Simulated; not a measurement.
Records of electronic-structure calculations.

```xyz
8
Lattice="3.183 0.000 0.000 -1.592 2.757 0.000 0.000 0.000 10.519" Properties=species:S:1:pos:R:3 pbc="T T T" subject="(ZnO)2(SiC)2 [0001] superlattice, started as wurtzite: from the cell to its phonons" method="DFT PBEsol, scalar-relativistic, plane waves, PAW" program="unnamed code" settings_of_one_run="cutoff 420 eV, 12×12×4 k-mesh, Methfessel-Paxton occupations, smearing width 0.2 eV" cost="4 runs, 5.5 min in all on 8 threads of Arm Neoverse N1, shared host (the runs of this entry)" notes="The structure was built from a prototype and need not be the compound’s stable phase. With no gap, or one that is small against the smearing, the frequencies hang on the k mesh and the smearing, most of all near Kohn anomalies. The starting cell was built on a prototype and not taken from a measurement, so the phase need not exist. These are harmonic frequencies at zero temperature: anharmonic shifts, linewidths and thermal expansion are left out." space_group_after_relaxation_within_0p01_a="P3m1" volume_per_atom="11.5 Å³" electronic_character="no gap on this mesh" highest_optical_mode_at_the_zone_centre_no_lo_to_term="825 cm⁻¹" lowest_optical_zone_centre_mode="62.9 cm⁻¹" imaginary_modes_at_gamma_the_only_wavevector_solved="none"
C     0.000    1.838    7.203
C     1.592    0.919    9.725
O     0.000    1.838    2.042
O     1.592    0.919    4.813
Si    0.000    1.838    5.372
Si    1.592    0.919    7.896
Zn    0.000    1.838   -0.102
Zn    1.592    0.919    2.499
```

[Logs are printed without paths, hosts, clocks, repeated set-up lines and the standing remarks that a program may print on its own settings, such as how far it seeks lower states.]

[Hosts, paths, dates, database ids (printed as entryN), source tags and the programs' standing remarks are cut or masked in the printed files.]
